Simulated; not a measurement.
# Band gap of Ge4H (hydrogen-terminated (111) film, 8 layers) from density functionals to GW

Wanted: a ladder of band gaps for Ge4H (hydrogen-terminated (111) film, 8 layers), from density functionals to G0W0.

Main program and level: unnamed code; density functionals, hybrids and G0W0, plane waves, PAW.

**1. The starting structure**

The cell holds 10 atoms: 8 Ge and 2 H. Its edges and angles: a = 4.001 Å, b = 4.001 Å, c = 50.500 Å, α = 90.0°, β = 90.0°, γ = 120.0°. It derives from Ge. Vacuum lies along c.

The structure was relaxed with PBEsol (ions only). The runs that relaxed it are not among those shown. The Coulomb interaction is cut off across the vacuum.

The logs state that the PAW files were generated under PBE.

**2. PBEsol on the 6×6×1 mesh**

Levels along a band path and on the mesh show where this functional puts the band edges.

This step: DFT, PBEsol, plane waves, PAW; PAW set soft_1.

input.yaml reads:

```yaml
crystal:
  lattice:
    - [4.000810168, 0.0, 0.0]
    - [-2.000405084, 3.4648032412, 0.0]
    - [0.0, 0.0, 50.5]
  atoms:
    - { symbol: Ge, position: [0.3333333333, 0.6666666667, 0.3956564849] }
    - { symbol: Ge, position: [0.0, 0.0, 0.4111404981] }
    - { symbol: Ge, position: [0.0, 0.0, 0.4595415556] }
    - { symbol: Ge, position: [0.6666666667, 0.3333333333, 0.4757361296] }
    - { symbol: Ge, position: [0.6666666667, 0.3333333333, 0.5242638704] }
    - { symbol: Ge, position: [0.3333333333, 0.6666666667, 0.5404584444] }
    - { symbol: Ge, position: [0.3333333333, 0.6666666667, 0.5888595019] }
    - { symbol: Ge, position: [0.0, 0.0, 0.6043435151] }
    - { symbol: H, position: [0.3333333333, 0.6666666667, 0.36490774] }
    - { symbol: H, position: [0.0, 0.0, 0.63509226] }
  periodic: [true, true, false]
kpoints:
  mp_grid: { grid: [6, 6, 1] }
  band_path:
    path:
      - [0, 0, 0]
      - [0.5, 0, 0]
      - [0.3333333333333, 0.3333333333333, 0]
      - [0, 0, 0]
    npoints: 10
hamiltonian:
  xc: pbesol
  pseudopotentials: { kind: paw, paw: { folder: soft_1 }, xc_functional: pbe }
scf:
  occupations: { method: fermi_dirac, width: 0.02 }
  n_extra_bands: 7
output:
  eigenvalues: true
  forces: true
  stress: true
  write_density: true
  write_potential: true
  elf: true
  volumetric_format: npy
```

The run is started by

```
$ dft run input.yaml --threads 3 --pin off --max-ram 92160MiB --backend cuda --events-out ev --progress --plain --runs-dir out --devices 1 --max-vram 13GiB
```

Numbers of over 12 decimals in the logs are rounded to 6 here.

Log:

```text
scf.n_extra_bands = 7 over 57 filled bands (N_el = 114.0): the run solves 64 bands
GPUs: using 1 of 1 available (devices: 1).
Engine: dft, x86_64-unknown-linux-gnu
Pseudopotentials: kind: paw
Pseudopotential: Ge, paw, valence charge 14, recommended cutoff 420 eV (normal), soft_1/Ge.paw
Pseudopotential: H, paw, valence charge 1, recommended cutoff 420 eV (normal), soft_1/H.paw
Functional definition: PBEsol
  exchange = pbesol_x
  correlation = pbesol_c
device memory: the entry about to start is reckoned to put 6.6 GiB on a device that reports 48.9 GiB free (of which the cap on the GPU budget leaves the run 13.0 GiB)
GPU FFT provider: cuFFT
GPU libraries: cuBLAS 13.8.2, cuFFT 12.4.0, cuSOLVER 12.3.4
Crystal: 10 atoms, lattice volume = 700.032 Å³
Basis set: ecut = 420 eV, 13837 PW (Γ), exchange–correlation on 54×54×720 points (8 copies of the dense FFT grid, shifted against one another)
Bands: 64, of which v1, the nominal top of the filled ones, is band 57 counted from 1 (56 counted from 0)
Symmetry: 12 space group operations
Space group: P-3m1 (ITA 164), of the structure as read, at distance tolerance 8.9e-5 Å
k-points: 7 of 36
Non-local potential: Ge, projectors of the file, l = 0: 2, l = 1: 2, l = 2: 3, l = 3: 1
Non-local potential: H, projectors of the file, l = 0: 2, l = 1: 1
PAW form: soft (Blöchl's): semilocal exchange-correlation on the pseudo side does not see the compensation charge
PAW frozen core: Ge, regenerated for the run's functional, and the local potential with it (the file was generated under x = pbe(κ = 0.804, μ = 0.219515), c = pbe(β = 0.066725))
PAW one-centre angular grid: Ge, 590 points (default); XC on 64 Gauss nodes
PAW one-centre angular grid: H, 110 points (default); XC on 64 Gauss nodes
Initial density: superposition of atomic densities (neutral atoms: chi_scale 0, normalization atom)
Initial wavefunctions: pseudopotential atomic-orbital guess
GPU buffer pool allocated for 262440 grid points (all kernels)
GPU transforms: local potential and band sums: pruned to the plane-wave sphere, on 27×27×360
Functional: x = pbesol(κ = 0.804, μ = 0.123457), c = pbesol(β = 0.046)
iter 1 solved again at ethr=2.72e-3 eV; its pass at ethr=3.10e-3 eV (dr2=3.10e0 eV) is discarded
SCF iter   1: F=—  HF=-34059.384902 eV  |F-HF|=—  |Δ(HF+E_count)|=         —  Δρ=2.30e-2  dr2=3.08e0  ethr=2.72e-3  ⟨swp⟩=1.0  Hψ=2591  notcnv=0
preconditioner: auto → Resta (q_TF=auto, 2.016 Å⁻¹)  ε∞=1.5  [insulator: Δε(μ)=0.456 eV  Ē_g=21.272 eV  σ=0.020 eV  W_gap=1.00  n_scr=122 (ndim 8)  ℏωp=15.0 eV  f_vac=0.695  D(μ)=0.00/eV (n_scr^D=0)  ε∞_Penn≈1.5  vacuum switching on, ρ_ref=3.3e-2 e/Å³]
SCF iter   2: F=—  HF=-34058.792779 eV  |F-HF|=—  |Δ(HF+E_count)|=   5.92e-1  Δρ=1.08e-2  dr2=6.70e-1  ethr=2.70e-3  ⟨swp⟩=3.0  Hψ=604  notcnv=0
SCF iter   3: F=—  HF=-34058.735589 eV  |F-HF|=—  |Δ(HF+E_count)|=   5.72e-2  Δρ=2.67e-3  dr2=6.15e-1  ethr=5.87e-4  ⟨swp⟩=4.0  Hψ=835  notcnv=0  defer=9
SCF iter   4: F=—  HF=-34058.657812 eV  |F-HF|=—  |Δ(HF+E_count)|=   7.78e-2  Δρ=1.16e-3  dr2=1.72e-2  ethr=5.40e-4  ⟨swp⟩=4.0  Hψ=639  notcnv=0  defer=10
SCF iter   5: F=—  HF=-34058.656143 eV  |F-HF|=—  |Δ(HF+E_count)|=   1.67e-3  Δρ=4.86e-4  dr2=1.33e-3  ethr=1.51e-5  ⟨swp⟩=3.7  Hψ=724  notcnv=0  defer=10
SCF iter   6: F=—  HF=-34058.656328 eV  |F-HF|=—  |Δ(HF+E_count)|=   1.85e-4  Δρ=1.71e-4  dr2=1.41e-4  ethr=1.17e-6  ⟨swp⟩=3.1  Hψ=762  notcnv=0  defer=10
SCF iter   7: F=—  HF=-34058.656314 eV  |F-HF|=—  |Δ(HF+E_count)|=   1.44e-5  Δρ=3.27e-5  dr2=4.99e-6  ethr=1.24e-7  ⟨swp⟩=3.0  Hψ=812  notcnv=0  defer=10
SCF iter   8: F=—  HF=-34058.656528 eV  |F-HF|=—  |Δ(HF+E_count)|=   2.14e-4  Δρ=1.02e-5  dr2=6.38e-7  ethr=4.38e-9  ⟨swp⟩=3.4  Hψ=935  notcnv=0  defer=10
SCF iter   9: F=-34058.656528 eV  HF=-34058.656528 eV  |F-HF|=3.46e-8  |Δ(HF+E_count)|=   5.83e-7  Δρ=2.68e-6  dr2=5.36e-8  ethr=8.77e-11  ⟨swp⟩=22.9  Hψ=5012  notcnv=0
SCF 1 converged in 9 iterations: F = -34058.656528 eV  dr2 = 5.36e-8
[...]
device memory: the entry about to start is reckoned to put 4.8 GiB on a device that reports 44.3 GiB free (of which the cap on the GPU budget leaves the run 13.0 GiB)
NSCF: frozen V_eff on 31 k-points
WARN: The output density's exchange-correlation potential varies sharply where the density is thin. Do not read a vacuum level from v_tot or v_xc, or from such a field of the output density. On a cell that repeats whose density bears no net charge and no dipole along the vacuum's axis use v_es (v_loc + v_h of the components); under efield.dipole_correction with no amplitude use v_es + v_field, which holds any externa [...]
SCF converged after 9 iterations
Free energy (F): -34058.656528 eV
Harris-Foulkes:  -34058.656528 eV  (|F-HF|=3.46e-8)
Internal energy: -34058.656525 eV  (E = F + TS)
E sigma→0 (E₀):  -34058.656527 eV
Entropy (-TS):   -0.000003 eV (-0.000 meV/atom)
Fermi energy:    -4.133208 eV
--- Per-component energies (eV) ---
  E_band       = -2639.891848
  E_kinetic    = 768.657826
  E_local      = -721259.918461  (includes V_loc(G=0)·N_el)
  E_nonlocal   = 1759.768697
  E_hartree    = 359487.897234
  E_xc         = -584.711024
  E_vxc        = -542.140667  (∫ρ·V_xc dr)
  E_paw        = -15784.274253  (= ΣΔE_a)
  E_vpaw       = -2341.990283  (= ΣTr[D̂ρ^β])
  E_aug_tail   = -0.001641  (compensation charges beyond the density's cutoff)
  E_ewald      = 341546.581594
  E_core_change = 7.343502  (= ΣΔE_core)
  E_smearing   = -0.000003  (= −TS)
  E_closure    = -0.000000  (closes the sum)
  Σ components = -34058.656528   (vs F -34058.656528, Δ=0.00e0)
--- Forces (eV/Å), atoms counted from 1 ---
  atom   1  Ge     0.00000000    -0.00000000     0.00217886
  atom   2  Ge    -0.00000000     0.00000000     0.00480415
  atom   3  Ge    -0.00000000    -0.00000000    -0.00327993
  atom   4  Ge     0.00000000     0.00000000     0.00394549
  atom   5  Ge    -0.00000000    -0.00000000    -0.00394549
  atom   6  Ge    -0.00000000     0.00000000     0.00327993
  atom   7  Ge     0.00000000    -0.00000000    -0.00480415
  atom   8  Ge     0.00000000     0.00000000    -0.00217886
  atom   9  H      0.00000000     0.00000000    -0.00407572
  atom  10  H      0.00000000     0.00000000     0.00407572
  max |Σ_I F_I| component: 1.82e-17 eV/Å
--- 2D stress c σ (N/m, compression-positive) ---
        0.563178       0.000000       0.000000
       -0.000000       0.563178       0.000000
        0.000000       0.000000       0.000000
  P = ½ c Tr σ = 0.5632 N/m
--- Band table (eV; the first three rows and the last of 7) ---
  k-point 0: bands = [... 53 lower, -4.7500, -4.7500, -4.3240, -4.3240, -3.9562, -3.7535, -3.5703, -3.3854, ... 3 higher]
  k-point 1: bands = [... 53 lower, -5.7343, -5.2995, -5.2406, -4.7715, -2.7428, -2.5301, -2.4929, -2.3326, ... 3 higher]
  k-point 2: bands = [... 53 lower, -6.4839, -5.9637, -5.8941, -5.4733, -3.3176, -3.1820, -2.9072, -2.5514, ... 3 higher]
  k-point 6: bands = [... 53 lower, -7.7970, -6.7485, -6.7485, -6.7265, -2.2631, -2.1441, -2.1441, -0.7322, ... 3 higher]
  ° read free of the cell's end (the report's vacuum.weakly_bound_levels)
```

The job ended after 10 s (1 × NVIDIA H100 80GB HBM3 (shared by 6 runs) with 3 threads of AMD EPYC 7R13 (Zen 3), shared host; peak memory 1.2 GiB).

This step gave:

```yaml
filled_bands: 57
gap: 0.3678 eV
valence_top_at: Γ
conduction_bottom_at: Γ
least_direct_gap: 0.3678 eV
cell_height: 50.5 Å
thickness_between_outer_atoms: 13.64 Å
ionisation_potential_top_face: 4.324 eV
electron_affinity_top_face: 3.956 eV
```

Over mesh and path the gap is 0.368 eV, direct, at k = Γ. The program's warnings for this run: xc potential rough in thin density.

**3. PBEsol+SOC on the 6×6×1 mesh**

This run has two-component orbitals with spin-orbit coupling.

This step: DFT, PBEsol with spin-orbit coupling, plane waves, PAW; PAW set soft_1.

Changes to input.yaml since step 2:

```diff
@@ -20,14 +20,13 @@
   band_path:
-    path:
-      - [0, 0, 0]
-      - [0.5, 0, 0]
-      - [0.3333333333333, 0.3333333333333, 0]
-      - [0, 0, 0]
-    npoints: 10
+    path: [[0.0, 0.0, 0.0], [0.5, 0.0, 0.0], [0.3333333333, 0.3333333333, 0.0]]
+    npoints: 1
 hamiltonian:
   xc: pbesol
-  pseudopotentials: { kind: paw, paw: { folder: soft_1 }, xc_functional: pbe }
+  pseudopotentials: { kind: paw_fr, paw: { folder: soft_1 }, xc_functional: pbe }
 scf:
   occupations: { method: fermi_dirac, width: 0.02 }
-  n_extra_bands: 7
+  n_extra_bands: 14
+magnetization:
+  noncollinear: true
+  spin_orbit: true
 output:
```

Log:

```text
[...]
GPUs: using 1 of 1 available (devices: 1).
[...]
non-collinear run that drives no moment, with spin-orbit: no starting moment large enough to seed its density (crystal.atoms[].spin), no starting occupations that ask for one, no magnetisation constraint and no magnetic field, so the semilocal B_xc is pinned to zero
[...]
GPU FFT provider: cuFFT
GPU libraries: cuBLAS 13.8.2, cuFFT 12.4.0, cuSOLVER 12.3.4
Crystal: 10 atoms, lattice volume = 700.032 Å³
Basis set: ecut = 420 eV, 13837 PW (Γ), exchange–correlation on 54×54×720 points (8 copies of the dense FFT grid, shifted against one another)
Bands: 128, of which v1, the nominal top of the filled ones, is band 114 counted from 1 (113 counted from 0)
Symmetry: 12 space group operations + 12 with time reversal
[...]
k-points: 7 of 36
[...]
atom   8  Ge     0.00000000     0.00000000    -0.00188564
  atom   9  H     -0.00000000     0.00000000    -0.00230888
  atom  10  H      0.00000000    -0.00000000     0.00230888
  max |Σ_I F_I| component: 6.94e-18 eV/Å
--- 2D stress c σ (N/m, compression-positive) ---
        0.538919       0.000000       0.000000
        0.000000       0.538919       0.000000
        0.000000       0.000000       0.000000
  P = ½ c Tr σ = 0.5389 N/m
--- Band table (eV; the first three rows and the last of 7) ---
  k-point 0: bands = [... 110 lower, -4.4114, -4.4114, -4.2260, -4.2260, -3.9544, -3.9544, -3.7517, -3.7517, ... 10 higher]
  k-point 1: bands = [... 110 lower, -5.2264, -5.2264, -4.7635, -4.7635, -2.7431, -2.7431, -2.5296, -2.5296, ... 10 higher]
  k-point 2: bands = [... 110 lower, -5.8945, -5.8945, -5.4613, -5.4613, -3.3160, -3.3160, -3.1806, -3.1806, ... 10 higher]
  k-point 6: bands = [... 110 lower, -6.7460, -6.7460, -6.7261, -6.7261, -2.2626, -2.2626, -2.1470, -2.1470, ... 10 higher]
  ° read free of the cell's end (the report's vacuum.weakly_bound_levels)
[key lines of the parts left out:]
SCF converged after 10 iterations
Magnetization: |M| = 0.0000 μB,  M = (+0.0000, +0.0000, +0.0000) μB
Free energy (F): -34059.409661 eV
Fermi energy:    -4.090210 eV
```

Run time: 14 s. Hardware: 1 × NVIDIA H100 80GB HBM3 (shared by 6 runs) with 3 threads; peak memory 1.7 GiB.

This step gave:

```
gap                             : 0.2716 eV
valence top at                  : Γ
conduction bottom at            : Γ
least direct gap                : 0.2716 eV
cell height                     : 50.5 Å
thickness between outer atoms   : 13.64 Å
ionisation potential (top face) : 4.226 eV
electron affinity (top face)    : 3.954 eV
```

Over mesh and listed points the gap is 0.272 eV, direct, at k = Γ. PBEsol+SOC against PBEsol: 0.272 − 0.368 = −0.096 eV, with the same mesh, set of files (read in its fully relativistic form for the spin-orbit run) and cutoff, and both edges at the same k points. The spin-orbit run sees mesh and listed points alone, so its gap is an upper bound: the coupling can move an edge off these points, and the change over the zone, its sign included where it is small, is not known. The program's warnings for this run: xc potential rough in thin density.

**4. HSE06 on the 6×6×1 mesh**

HSE06 mixes in a quarter of exact exchange at short range.

This step: DFT, HSE06, plane waves, PAW; PAW set soft_1.

Changes to input.yaml since step 3:

```diff
@@ -23,14 +23,9 @@
 hamiltonian:
-  xc: pbesol
-  pseudopotentials: { kind: paw_fr, paw: { folder: soft_1 }, xc_functional: pbe }
+  xc: hse06
+  pseudopotentials: { kind: paw, paw: { folder: soft_1 } }
 scf:
-  occupations: { method: fermi_dirac, width: 0.02 }
-  n_extra_bands: 14
-magnetization:
-  noncollinear: true
-  spin_orbit: true
+  occupations: { method: fixed }
+  n_extra_bands: 7
 output:
   eigenvalues: true
-  forces: true
-  stress: true
   write_density: true
```

Log:

```text
[...]
GPUs: using 1 of 1 available (devices: 1).
[...]
davidson cushion auto → on  (no smearing: the cushion is to keep the highest requested band from converging to the state above it; pin scf.eigensolver.cushion to override)
[...]
GPU FFT provider: cuFFT
GPU libraries: cuBLAS 13.8.2, cuFFT 12.4.0, cuSOLVER 12.3.4
Crystal: 10 atoms, lattice volume = 700.032 Å³
Basis set: ecut = 420 eV, 13837 PW (Γ)
[...]
k-point 0: bands = [... 53 lower, -5.1293, -5.1293, -4.6749, -4.6749, -3.6033, -3.3674, -3.1012, -2.9932, ... 3 higher]
  k-point 1: bands = [... 53 lower, -6.1949, -5.7233, -5.6553, -5.1513, -2.3285, -2.1920, -2.1695, -1.9352, ... 3 higher]
  k-point 2: bands = [... 53 lower, -7.0182, -6.4470, -6.3594, -5.9160, -3.0351, -2.8262, -2.6078, -2.1938, ... 3 higher]
  k-point 6: bands = [... 53 lower, -8.5434, -7.2971, -7.2971, -7.2669, -1.9004, -1.7812, -1.7812, -0.2704, ... 3 higher]
  the weakly bound empty levels are not read free of the cell's end (exact_exchange)
[key lines of the parts left out:]
Free energy (F): -34398.238563 eV
Fermi energy:    -4.674902 eV
```

Elapsed: 56 s, on 1 × NVIDIA H100 80GB HBM3 (shared by 6 runs) with 3 threads; peak memory 2.2 GiB.

Numbers from this step:

* gap: 1.072 eV
* valence top at: Γ
* conduction bottom at: Γ
* least direct gap: 1.072 eV
* ionisation potential (top face): 4.675 eV
* electron affinity (top face): 3.603 eV
* exact-exchange fraction: 0.25

Over mesh and listed points the gap is 1.072 eV, direct, at k = Γ. HSE06 against PBEsol: 1.072 − 0.368 = +0.704 eV, with the same mesh, files and cutoff, and both edges at the same k points. The program's warnings for this run: xc potential rough in thin density.

**5. G0W0@PBEsol, 6×6×1 mesh, 1032 empty bands, screening to 75 eV, PAW set soft_1 files**

G0W0 replaces the xc potential by a self-energy built once from the orbitals of the start. Levels are corrected in the window of bands that the input names, at points of the mesh.

This step: G0W0 on PBEsol, plane waves, PAW; PAW set soft_1.

Changes to input.yaml since step 4:

```diff
@@ -19,16 +19,13 @@
   mp_grid: { grid: [6, 6, 1] }
-  band_path:
-    path: [[0.0, 0.0, 0.0], [0.5, 0.0, 0.0], [0.3333333333, 0.3333333333, 0.0]]
-    npoints: 1
 hamiltonian:
-  xc: hse06
-  pseudopotentials: { kind: paw, paw: { folder: soft_1 } }
+  xc: pbesol
+  pseudopotentials: { kind: paw, paw: { folder: soft_1 }, xc_functional: pbe }
 scf:
   occupations: { method: fixed }
-  n_extra_bands: 7
-output:
-  eigenvalues: true
-  write_density: true
-  write_potential: true
-  elf: true
-  volumetric_format: npy
+  convergence: { dr2_threshold: 1.0e-10 }
+gw:
+  n_empty_bands: 1032
+  ecut_chi: 75.0
+  qp_bands: [v3, c3]
+  qp_kpoints: band_edges
+  screening: { model: contour_deformation }
```

Log:

```text
GPUs: using 1 of 1 available (devices: 1).
[...]
GPU FFT provider: cuFFT
GPU libraries: cuBLAS 13.8.2, cuFFT 12.4.0, cuSOLVER 12.3.4
Crystal: 10 atoms, lattice volume = 700.032 Å³
Basis set: ecut = 420 eV, 13837 PW (Γ)
Bands: 69, of which v1, the nominal top of the filled ones, is band 57 counted from 1 (56 counted from 0)
Symmetry: 12 space group operations
[...]
k-points: 7 of 36
[...]
1    57     -4.7714   -15.1687     0.8559   -14.0716  0.7163    -5.0176    -5.0126  root
[...]
6    57     -6.7263   -14.7164     1.6164   -12.7945  0.6981    -7.0409    -7.0318  root
     6    58     -2.2630    -7.6252    -3.8530   -11.7028  0.7229    -2.0340    -2.0385  root
     6    59     -2.1439    -7.5809    -3.8630   -11.6733  0.7213    -1.9098    -1.9146  root
     6    60     -2.1439    -7.5809    -3.8630   -11.6733  0.7213    -1.9098    -1.9146  root
[key lines of the parts left out:]
SCF converged after 12 iterations
Free energy (F): -34058.656561 eV
Fermi energy:    -4.323907 eV
```

Elapsed: 87 s, on 1 × NVIDIA H100 80GB HBM3 (shared by 6 runs) with 3 threads; peak memory 4.6 GiB; 2.6 min of CPU time.

Numbers from this step:

```
bands summed                                    : 1089
plane waves in the screening matrix             : 1013
G0W0 gap over the corrected points              : 0.9692 eV
k of the valence top                            : 0, 0, 0
k of the conduction bottom                      : 0, 0, 0
starting gap on the mesh                        : 0.3678 eV
Z at the valence top                            : 0.7192
Z at the conduction bottom                      : 0.7240
least direct G0W0 gap over the corrected points : 0.9692 eV
```

Over 5 of 7 irreducible mesh points the G0W0 gap is 0.969 eV, direct, at k = Γ. The PBEsol gap of this run on the mesh is 0.368 eV. The two states that bound the G0W0 gap lie that far apart at the start, so the correction of the gap is 0.969 − 0.368 = +0.601 eV. The program marks 1 of the 30 corrected levels as in doubt (Σc rises), among them the conduction bottom.

[end of part 1 of 2]

[Paths, hosts, dates, memory and timing lines, banners, echoed tables and standing remarks are left out of the program output.]

[Logs are printed without paths, hosts, clocks, repeated set-up lines and the standing remarks that a program may print on its own settings, such as how far it seeks lower states.]

[Runs of the session that timed out or met a known fault of the program may be left out.]

[Cells called generated may have been cut or substituted from an entry of the Crystallography Open Database or the Materials Project.]

[Hosts, paths, dates, database ids (printed as entryN), source tags and the programs' standing remarks are cut or masked in the printed files.]
